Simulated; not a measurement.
Computed results, one entry a study.

```
TlCuAg2O4: relaxing a made-up structure
1.0
     0.00000    3.24599    4.96483
     3.24594    0.00000    4.96483
     3.24594    3.24599    0.00000
Tl Ag Cu O
1 2 1 4
Direct
  0.50000 0.50000 0.50000
  0.00000 0.00000 0.00000
  0.25000 0.25000 0.25000
  0.75000 0.75000 0.75000
  0.73194 0.73194 0.26806
  0.26806 0.26806 0.73194
  0.55741 0.55741 0.94259
  0.94259 0.94259 0.55741
# method: DFT, PBE, plane-wave PAW, files of the set soft_1, scalar-relativistic, ferromagnetic start, cell and ions relaxed at zero pressure; PAW set soft_1
# program: unnamed code
# settings: cutoff 420 eV, 6×6×6 k-mesh, Fermi-Dirac occupations, smearing width 0.05 eV, collinear spin, PAW set soft 1, starting moments 0 0 0 0.6 0 0 0 0 μB
# cost: 1 run, 2 min in all on 4 threads of Intel Xeon Platinum 8488C (Sapphire Rapids), shared host (the runs of this entry)
# notes: The program’s warnings: seeded moment not kept. Spin-orbit coupling is left out, which can matter for elements this heavy.
# space group, relaxed: I-4m2
# conventional cell: a = 4.590, b = 4.590, c = 9.930 Å; α = 90.0°, β = 90.0°, γ = 90.0°
# volume per atom: 13.08 Å³ (guess 13.83)
# total moment: 0.00 μB in the cell of 8 atoms
```

[Logs are printed without paths, hosts, clocks, repeated set-up lines and the standing remarks that a program may print on its own settings, such as how far it seeks lower states.]

[Hosts, paths, dates, database ids (printed as entryN), source tags and the programs' standing remarks are cut or masked in the printed files.]
